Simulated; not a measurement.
**Band gap of MgBrF (1T monolayer (Janus)) from density functionals to GW**

Aim: the gap of MgBrF (1T monolayer (Janus)) at several levels of theory on one structure, with the time that each takes.

Main program and level: unnamed code; density functionals, hybrids and G0W0, plane waves, PAW.

## 1. The structure

The cell holds 3 atoms: 1 Mg, 1 F and 1 Br. Its edges and angles: a = 3.414 Å, b = 3.414 Å, c = 28.000 Å, α = 90.0°, β = 90.0°, γ = 120.0°. Vacuum lies along c.

The structure was relaxed with LDA. The runs that relaxed it are not among those shown. The default PAW set here is soft_2. Its files were made with PBE. The Coulomb interaction is cut off across the vacuum.

## 2. LDA on the 6×6×1 mesh

Levels along a band path and on the mesh show where this functional puts the band edges.

This step: DFT, LDA, plane waves, PAW.

Contents of input.yaml:

```yaml
crystal:
  lattice:
    - [3.4137877791, 0.0, 0.0]
    - [-1.7068938896, 2.9564269398, 0.0]
    - [0.0, 0.0, 28.0]
  atoms:
    - { symbol: Mg, position: [0.0, 0.0, 0.5146408325] }
    - { symbol: F, position: [0.3333333333, 0.6666666667, 0.5432973803] }
    - { symbol: Br, position: [0.6666666667, 0.3333333333, 0.4567026197] }
  periodic: [true, true, false]
kpoints:
  mp_grid: { grid: [6, 6, 1] }
  band_path:
    path:
      - [0, 0, 0]
      - [0.5, 0, 0]
      - [0.3333333333333, 0.3333333333333, 0]
      - [0, 0, 0]
    npoints: 10
hamiltonian:
  xc: lda
scf:
  occupations: { method: fermi_dirac, width: 0.02 }
  n_extra_bands: 5
output:
  eigenvalues: true
  write_density: true
  write_potential: true
  elf: true
  volumetric_format: npy
```

On the command line:

```
> dft run input.yaml --threads 4 --pin off --max-ram 13824MiB --backend cpu --events-out ev --progress --plain --runs-dir out
```

Numbers of over 12 decimals in the logs are rounded to 6 here.

The log of the run:

```text
scf.n_extra_bands = 5 over 12 filled bands (N_el = 24.0): the run solves 17 bands
Engine: dft, aarch64-unknown-linux-gnu
Pseudopotentials: kind: paw
Pseudopotential: Mg, paw, valence charge 10, recommended cutoff 420 eV (normal), Mg.paw
Pseudopotential: F, paw, valence charge 7, recommended cutoff 420 eV (normal), F.paw
Pseudopotential: Br, paw, valence charge 7, recommended cutoff 420 eV (normal), Br.paw
Functional definition: SPW92
  exchange = slater_x
  correlation = pw_c
Crystal: 3 atoms, lattice volume = 282.593 Å³
Basis set: ecut = 420 eV, 5517 PW (Γ)
Bands: 17, of which v1, the nominal top of the filled ones, is band 12 counted from 1 (11 counted from 0)
Symmetry: 6 space group operations
Space group: P3m1 (ITA 156), of the structure as read, at distance tolerance 6.6e-5 Å
k-points: 7 of 36 (time reversal used)
Non-local potential: Mg, projectors of the file, l = 0: 3, l = 1: 2, l = 2: 1
Non-local potential: F, projectors of the file, l = 0: 2, l = 1: 2, l = 2: 1
Non-local potential: Br, projectors of the file, l = 0: 2, l = 1: 2, l = 2: 2
PAW form: soft (Blöchl's): semilocal exchange-correlation on the pseudo side does not see the compensation charge
PAW frozen core: Mg, regenerated for the run's functional, and the local potential with it (the file was generated under x = pbe(κ = 0.804, μ = 0.219515), c = pbe(β = 0.066725))
PAW frozen core: F, regenerated for the run's functional, and the local potential with it (the file was generated under x = pbe(κ = 0.804, μ = 0.219515), c = pbe(β = 0.066725))
PAW frozen core: Br, regenerated for the run's functional, and the local potential with it (the file was generated under x = pbe(κ = 0.804, μ = 0.219515), c = pbe(β = 0.066725))
PAW one-centre angular grid: Mg, 110 points (default); XC on 64 Gauss nodes
PAW one-centre angular grid: F, 110 points (default); XC on 64 Gauss nodes
PAW one-centre angular grid: Br, 110 points (default); XC on 64 Gauss nodes
Initial density: superposition of atomic densities (neutral atoms: chi_scale 0, normalization atom), corrected by the library's trained network
Initial wavefunctions: pseudopotential atomic-orbital guess
Functional: x = slater, c = lda
SCF iter   1: F=—  HF=-5393.281145 eV  |F-HF|=—  |Δ(HF+E_count)|=         —  Δρ=4.72e-3  dr2=5.14e-2  ethr=1.77e-3  ⟨swp⟩=12.7  Hψ=1032  notcnv=0
preconditioner: auto → none  [insulator: Δε(μ)=2.258 eV  Ē_g=11.846 eV  σ=0.020 eV  W_gap=1.00  n_scr=16 (ndim 8)  ℏωp=8.3 eV  f_vac=0.790  D(μ)=0.00/eV (n_scr^D=0)  ε∞_Penn≈1.5]
SCF iter   2: F=—  HF=-5393.265450 eV  |F-HF|=—  |Δ(HF+E_count)|=   1.57e-2  Δρ=2.33e-3  dr2=9.65e-3  ethr=2.14e-4  ⟨swp⟩=3.7  Hψ=317  notcnv=0  defer=7
SCF iter   3: F=—  HF=-5393.262896 eV  |F-HF|=—  |Δ(HF+E_count)|=   2.55e-3  Δρ=6.47e-4  dr2=1.20e-3  ethr=4.02e-5  ⟨swp⟩=3.1  Hψ=230  notcnv=0  defer=7
SCF iter   4: F=—  HF=-5393.262859 eV  |F-HF|=—  |Δ(HF+E_count)|=   3.67e-5  Δρ=3.12e-4  dr2=5.79e-4  ethr=5.00e-6  ⟨swp⟩=3.7  Hψ=262  notcnv=0  defer=7
SCF iter   5: F=—  HF=-5393.262776 eV  |F-HF|=—  |Δ(HF+E_count)|=   8.29e-5  Δρ=1.26e-4  dr2=2.09e-5  ethr=2.41e-6  ⟨swp⟩=2.7  Hψ=188  notcnv=0  defer=7
SCF iter   6: F=—  HF=-5393.262794 eV  |F-HF|=—  |Δ(HF+E_count)|=   1.82e-5  Δρ=2.56e-5  dr2=1.82e-6  ethr=8.70e-8  ⟨swp⟩=3.4  Hψ=252  notcnv=0  defer=7
iter 7 met the thresholds in force, and the SCF goes on: an eigenvalue changes by 17.50 meV, over its tolerance of 10.00 meV (output.eigenvalues, Limitations)
SCF iter   7: F=-5393.262800 eV  HF=-5393.262800 eV  |F-HF|=3.52e-7  |Δ(HF+E_count)|=   5.71e-6  Δρ=5.07e-6  dr2=3.86e-8  ethr=4.17e-10  ⟨swp⟩=12.7  Hψ=678  notcnv=0
SCF iter   8: F=-5393.262800 eV  HF=-5393.262800 eV  |F-HF|=5.90e-9  |Δ(HF+E_count)|=   3.66e-7  Δρ=1.73e-6  dr2=4.27e-9  ethr=1.61e-10  ⟨swp⟩=6.0  Hψ=522  notcnv=0
SCF 1 converged in 8 iterations: F = -5393.262800 eV  dr2 = 4.27e-9
[...]
NSCF: frozen V_eff on 31 k-points
WARN: The output density's exchange-correlation potential varies sharply where the density is thin. Do not read a vacuum level from v_tot or v_xc, or from such a field of the output density. On a cell that repeats whose density bears no net charge and no dipole along the vacuum's axis use v_es (v_loc + v_h of the components); under efield.dipole_correction with no amplitude use v_es + v_field, which holds any externa [...]
SCF converged after 8 iterations
an eigenvalue changed by more than its tolerance at an iteration that met the thresholds in force, so the SCF went on 1 time: the last check found none over its tolerance
Free energy (F): -5393.262800 eV
Harris-Foulkes:  -5393.262800 eV  (|F-HF|=5.90e-9)
Internal energy: -5393.262800 eV  (E = F + TS)
E sigma→0 (E₀):  -5393.262800 eV
Fermi energy:    -4.467919 eV
--- Per-component energies (eV) ---
  E_band       = -659.188159
  E_kinetic    = 418.663457
  E_local      = -32307.597239  (includes V_loc(G=0)·N_el)
  E_nonlocal   = 243.959061
  E_hartree    = 15669.780099
  E_xc         = -369.810327
  E_vxc        = -245.515051  (∫ρ·V_xc dr)
  E_paw        = -2619.676731  (= ΣΔE_a)
  E_vpaw       = -108.260306  (= ΣTr[D̂ρ^β])
  E_aug_tail   = 0.002044  (compensation charges beyond the density's cutoff)
  E_ewald      = 13570.946594
  E_core_change = 0.470242  (= ΣΔE_core)
  E_smearing   = -0.000000  (= −TS)
  E_closure    = 0.000000  (closes the sum)
  Σ components = -5393.262800   (vs F -5393.262800, Δ=0.00e0)
--- Band table (eV; the first three rows and the last of 7) ---
  k-point 0: bands = [... 8 lower, -10.9397, -8.6637, -5.7323, -5.7323, -3.2174, -0.7768 (-0.8476°?), -0.1301, 0.4075, ... 1 higher]
  k-point 1: bands = [... 8 lower, -10.9925, -8.4123, -7.1386, -6.0261, -2.5925, -0.2894 (-0.3647°?), 0.3599, 0.8801, ... 1 higher]
  k-point 2: bands = [... 8 lower, -11.0068, -9.0085, -7.9740, -6.5309, -1.1729, 0.7185 (0.7180°), 1.0908, 1.4845, ... 1 higher]
  k-point 6: bands = [... 8 lower, -10.9360, -9.1460, -8.6031, -7.6205, 0.6557, 1.5370, 1.8099, 2.2826, ... 1 higher]
  ° read free of the cell's end (the report's vacuum.weakly_bound_levels)
  °? not known for the slab's own: over its row's bound_up_to_ev there, or no deeper under its free states than its continued_xc_part_ev in size
```

It took 3 s on 4 threads of Arm Neoverse V1, shared host; peak memory 0.45 GiB.

This step gave:

* filled bands: 12
* gap: 2.515 eV
* valence top at: Γ
* conduction bottom at: Γ
* least direct gap: 2.515 eV
* cell height: 28.00 Å
* thickness between outer atoms: 2.425 Å
* ionisation potential (top face): 4.921 eV
* electron affinity (top face): 2.406 eV

Over mesh and path the gap is 2.515 eV, direct, at k = Γ. The program's warnings for this run: xc potential rough in thin density.

## 3. LDA+SOC on the 9×9×1 mesh

This run has two-component orbitals with spin-orbit coupling.

This step: DFT, LDA with spin-orbit coupling, plane waves, PAW.

Edit input.yaml of step 2 so:

```diff
@@ -11,3 +11,3 @@
 kpoints:
-  mp_grid: { grid: [6, 6, 1] }
+  mp_grid: { grid: [9, 9, 1] }
   band_path:
@@ -22,4 +22,7 @@
 scf:
-  occupations: { method: fermi_dirac, width: 0.02 }
-  n_extra_bands: 5
+  occupations: { method: fixed }
+  n_extra_bands: 10
+magnetization:
+  noncollinear: true
+  spin_orbit: true
 output:
```

The log of the run:

```text
[...]
non-collinear run that drives no moment, with spin-orbit: no starting moment large enough to seed its density (crystal.atoms[].spin), no starting occupations that ask for one, no magnetisation constraint and no magnetic field, so the semilocal B_xc is pinned to zero
Crystal: 3 atoms, lattice volume = 282.593 Å³
Basis set: ecut = 420 eV, 5517 PW (Γ)
Bands: 34, of which v1, the nominal top of the filled ones, is band 24 counted from 1 (23 counted from 0)
Symmetry: 6 space group operations + 6 with time reversal
[...]
k-points: 12 of 81 (time reversal used)
Projection manifold: j_resolved (fully-relativistic pseudo-atomic orbitals)
[...]
site 0: m = (+0.0000, +0.0000, +0.0000) μB, |m| = 0.0000 μB  (R = 0.88 Å)
  site 1: m = (+0.0000, +0.0000, +0.0000) μB, |m| = 0.0000 μB  (R = 0.88 Å)
  site 2: m = (+0.0000, +0.0000, +0.0000) μB, |m| = 0.0000 μB  (R = 1.05 Å)
Free energy (F): -5393.650124 eV
[...]
Internal energy: -5393.650124 eV  (E = F + TS)
E sigma→0 (E₀):  -5393.650124 eV
Fermi energy:    -5.536095 eV
[...]
--- Band table (eV; the first three rows and the last of 12) ---
  k-point 0: bands = [... 20 lower, -5.9367, -5.9367, -5.5361, -5.5361, -3.2145, -3.2145, -0.7760 (-0.8462°?), -0.7760 (-0.8462°?), ... 6 higher]
  k-point 1: bands = [... 20 lower, -6.5341, -6.4908, -5.8303, -5.8213, -2.9325, -2.9067, -0.5567 (-0.6304°?), -0.5542 (-0.6291°?), ... 6 higher]
  k-point 2: bands = [... 20 lower, -7.8405, -7.8047, -6.1900, -6.1846, -2.1857, -2.1581, 0.0746 (0.0051°?), 0.0784 (0.0070°?), ... 6 higher]
  k-point 11: bands = [... 20 lower, -8.7602, -8.4896, -7.6065, -7.5975, 0.6443, 0.6647, 1.5319, 1.5404, ... 6 higher]
  ° read free of the cell's end (the report's vacuum.weakly_bound_levels)
[...]
[key lines of the parts left out:]
SCF converged after 9 iterations
Magnetization: |M| = 0.0000 μB,  M = (+0.0000, +0.0000, +0.0000) μB
```

Wall time 21 s (4 threads); peak memory 1.1 GiB; 82 s of CPU time.

This step gave:

```
filled bands                    : 24
gap                             : 2.322 eV
valence top at                  : Γ
conduction bottom at            : Γ
least direct gap                : 2.322 eV
cell height                     : 28.00 Å
thickness between outer atoms   : 2.425 Å
ionisation potential (top face) : 4.728 eV
electron affinity (top face)    : 2.406 eV
```

Over mesh and path the gap is 2.322 eV, direct, at k = Γ. LDA+SOC against LDA: 2.322 − 2.515 = −0.193 eV. The runs also differ in mesh (6×6×1 and 9×9×1), so how much of this comes from spin-orbit coupling alone is not known. The program's warnings for this run: xc potential rough in thin density.

## 4. HSE06 on the 6×6×1 mesh

HSE06 mixes in a quarter of exact exchange at short range.

This step: DFT, HSE06, plane waves, PAW.

Contents of input.yaml:

```yaml
crystal:
  lattice:
    - [3.4137877791, 0.0, 0.0]
    - [-1.7068938896, 2.9564269398, 0.0]
    - [0.0, 0.0, 28.0]
  atoms:
    - { symbol: Mg, position: [0.0, 0.0, 0.5146408325] }
    - { symbol: F, position: [0.3333333333, 0.6666666667, 0.5432973803] }
    - { symbol: Br, position: [0.6666666667, 0.3333333333, 0.4567026197] }
  periodic: [true, true, false]
kpoints:
  mp_grid: { grid: [6, 6, 1] }
  band_path:
    path: [[0.0, 0.0, 0.0], [0.5, 0.0, 0.0], [0.3333333333, 0.3333333333, 0.0]]
    npoints: 1
hamiltonian:
  xc: hse06
scf:
  occupations: { method: fixed }
  n_extra_bands: 5
  convergence: { dr2_threshold: 1.0e-10 }
output:
  eigenvalues: true
```

The log of the run:

```text
[...]
davidson cushion auto → on  (no smearing: the cushion is to keep the highest requested band from converging to the state above it; pin scf.eigensolver.cushion to override)
Crystal: 3 atoms, lattice volume = 282.593 Å³
Basis set: ecut = 420 eV, 5517 PW (Γ)
Bands: 17, of which v1, the nominal top of the filled ones, is band 12 counted from 1 (11 counted from 0)
Symmetry: 6 space group operations
[...]
k-points: 7 of 36 (time reversal used)
[...]
k-point 0: bands = [... 8 lower, -12.2444, -9.3534, -6.2159, -6.2159, -2.4500, -0.7624, 0.0129, 0.6591, ... 1 higher]
  k-point 1: bands = [... 8 lower, -12.2970, -9.0935, -7.6723, -6.5286, -1.8432, -0.2643, 0.5049, 1.1056, ... 1 higher]
  k-point 2: bands = [... 8 lower, -12.3344, -9.7428, -8.6099, -7.0710, -0.3730, 1.1546, 1.6266, 1.8829, ... 1 higher]
  k-point 6: bands = [... 8 lower, -12.2731, -9.8686, -9.3289, -8.2248, 1.7799, 2.5385, 2.7832, 3.0980, ... 1 higher]
  the weakly bound empty levels are not read free of the cell's end (exact_exchange)
[key lines of the parts left out:]
Free energy (F): -5521.496071 eV
Fermi energy:    -6.215948 eV
```

Elapsed: 50 s, on 4 threads; peak memory 3.1 GiB.

Numbers from this step:

```
gap                             : 3.766 eV
valence top at                  : Γ
conduction bottom at            : Γ
least direct gap                : 3.766 eV
ionisation potential (top face) : 5.289 eV
electron affinity (top face)    : 1.523 eV
exact-exchange fraction         : 0.25
```

Over mesh and listed points the gap is 3.766 eV, direct, at k = Γ. HSE06 against LDA: 3.766 − 2.515 = +1.251 eV, with the same mesh, files and cutoff, and both edges at the same k points.

## 5. PBE0 on the 6×6×1 mesh

PBE0 mixes in a quarter of exact exchange at all distances.

This step: DFT, PBE0, plane waves, PAW.

Edit input.yaml of step 4 so:

```diff
@@ -16,3 +16,3 @@
 hamiltonian:
-  xc: hse06
+  xc: pbe0
 scf:
@@ -20,3 +20,2 @@
   n_extra_bands: 5
-  convergence: { dr2_threshold: 1.0e-10 }
 output:
```

The log of the run:

```text
[...]
Crystal: 3 atoms, lattice volume = 282.593 Å³
Basis set: ecut = 420 eV, 5517 PW (Γ)
Bands: 17, of which v1, the nominal top of the filled ones, is band 12 counted from 1 (11 counted from 0)
Symmetry: 6 space group operations
[...]
k-points: 7 of 36 (time reversal used)
[...]
SCF iter   1: F=—  HF=-5519.347413 eV  |F-HF|=—  |Δ(HF+E_count)|=         —  Δρ=1.17e-3  dr2=1.76e-2  ethr=1.77e-3  ⟨swp⟩=14.6  Hψ=788  notcnv=0
[...]
k-point 0: bands = [... 8 lower, -12.6611, -9.7581, -6.5905, -6.5905, -2.1116, -0.6816, 0.1631, 0.8278, ... 1 higher]
  k-point 1: bands = [... 8 lower, -12.7143, -9.4957, -8.0651, -6.9063, -1.5067, -0.1831, 0.6621, 1.2789, ... 1 higher]
  k-point 2: bands = [... 8 lower, -12.7580, -10.1550, -9.0069, -7.4532, -0.0342, 1.2479, 1.9487, 2.0784, ... 1 higher]
  k-point 6: bands = [... 8 lower, -12.6968, -10.2806, -9.7390, -8.6169, 2.1614, 2.9016, 3.1523, 3.4500, ... 1 higher]
  the weakly bound empty levels are not read free of the cell's end (exact_exchange)
[key lines of the parts left out:]
Free energy (F): -5521.678920 eV
Fermi energy:    -6.590472 eV
```

It took 54 s on 4 threads; peak memory 3.1 GiB; 3.3 min of CPU time.

This step gave:

- gap: 4.479 eV
- valence top at: Γ
- conduction bottom at: Γ
- least direct gap: 4.479 eV
- ionisation potential (top face): 5.661 eV
- electron affinity (top face): 1.182 eV
- exact-exchange fraction: 0.25

Over mesh and listed points the gap is 4.479 eV, direct, at k = Γ. PBE0 against HSE06: 4.479 − 3.766 = +0.713 eV, with the same mesh, files and cutoff, and both edges at the same k points.

## 6. G0W0@LDA, 6×6×1 mesh, 375 empty bands, screening to 70 eV

G0W0 replaces the xc potential by a self-energy built once from the orbitals of the start. Levels are corrected in the window of bands that the input names, at points of the mesh.

This step: G0W0 on LDA, plane waves, PAW.

Edit input.yaml of step 5 so:

```diff
@@ -12,11 +12,12 @@
   mp_grid: { grid: [6, 6, 1] }
-  band_path:
-    path: [[0.0, 0.0, 0.0], [0.5, 0.0, 0.0], [0.3333333333, 0.3333333333, 0.0]]
-    npoints: 1
 hamiltonian:
-  xc: pbe0
+  xc: lda
 scf:
   occupations: { method: fixed }
-  n_extra_bands: 5
-output:
-  eigenvalues: true
+  convergence: { dr2_threshold: 1.0e-10 }
+gw:
+  n_empty_bands: 375
+  ecut_chi: 70.0
+  qp_bands: [v2, c2]
+  qp_kpoints: band_edges
+  screening: { model: contour_deformation }
```

The log of the run:

```text
[...]
Crystal: 3 atoms, lattice volume = 282.593 Å³
Basis set: ecut = 420 eV, 5517 PW (Γ)
Bands: 16, of which v1, the nominal top of the filled ones, is band 12 counted from 1 (11 counted from 0)
Symmetry: 6 space group operations
[...]
k-points: 7 of 36 (time reversal used)
[...]
1    14     -0.2905    -0.9618    -0.7011    -2.0124  0.9551     0.0591     0.0590  root
[...]
5    11     -7.7477   -20.2565     2.1693   -16.3874  0.8148    -9.4916    -9.4475  root
     5    12     -7.5464   -19.8325     2.1770   -16.0153  0.8111    -9.2325    -9.1866  root
     5    13     -0.1599    -6.5765    -2.8527   -11.4080  0.8605     1.8753     1.8188  root
     5    14      0.9674    -5.4030    -2.8176   -10.0016  0.8610     2.7884     2.7485  root
[key lines of the parts left out:]
SCF converged after 10 iterations
Free energy (F): -5393.262800 eV
Fermi energy:    -5.732340 eV
```

The job ended after 2.2 min (4 threads; peak memory 3.1 GiB).

This step gave:

- bands summed: 387
- plane waves in the screening matrix: 381
- G0W0 gap over the corrected points: 5.604 eV
- k of the valence top: 0, 0, 0
- k of the conduction bottom: 0, 0, 0
- starting gap on the mesh: 2.515 eV
- Z at the valence top: 0.8258
- Z at the conduction bottom: 0.8819
- least direct G0W0 gap over the corrected points: 5.604 eV

Over 5 of 7 irreducible mesh points the G0W0 gap is 5.604 eV, direct, at k = Γ. The LDA gap of this run on the mesh is 2.515 eV. The two states that bound the G0W0 gap lie that far apart at the start, so the correction of the gap is 5.604 − 2.515 = +3.089 eV.

(Part 1 of 2 ends here.)

[Paths, hosts, dates, memory and timing lines, banners, echoed tables and standing remarks are left out of the program output.]

[Logs are printed without paths, hosts, clocks, repeated set-up lines and the standing remarks that a program may print on its own settings, such as how far it seeks lower states.]

[Runs of the session that timed out or met a known fault of the program may be left out.]

[Cells called generated may have been cut or substituted from an entry of the Crystallography Open Database or the Materials Project.]

[Hosts, paths, dates, database ids (printed as entryN), source tags and the programs' standing remarks are cut or masked in the printed files.]
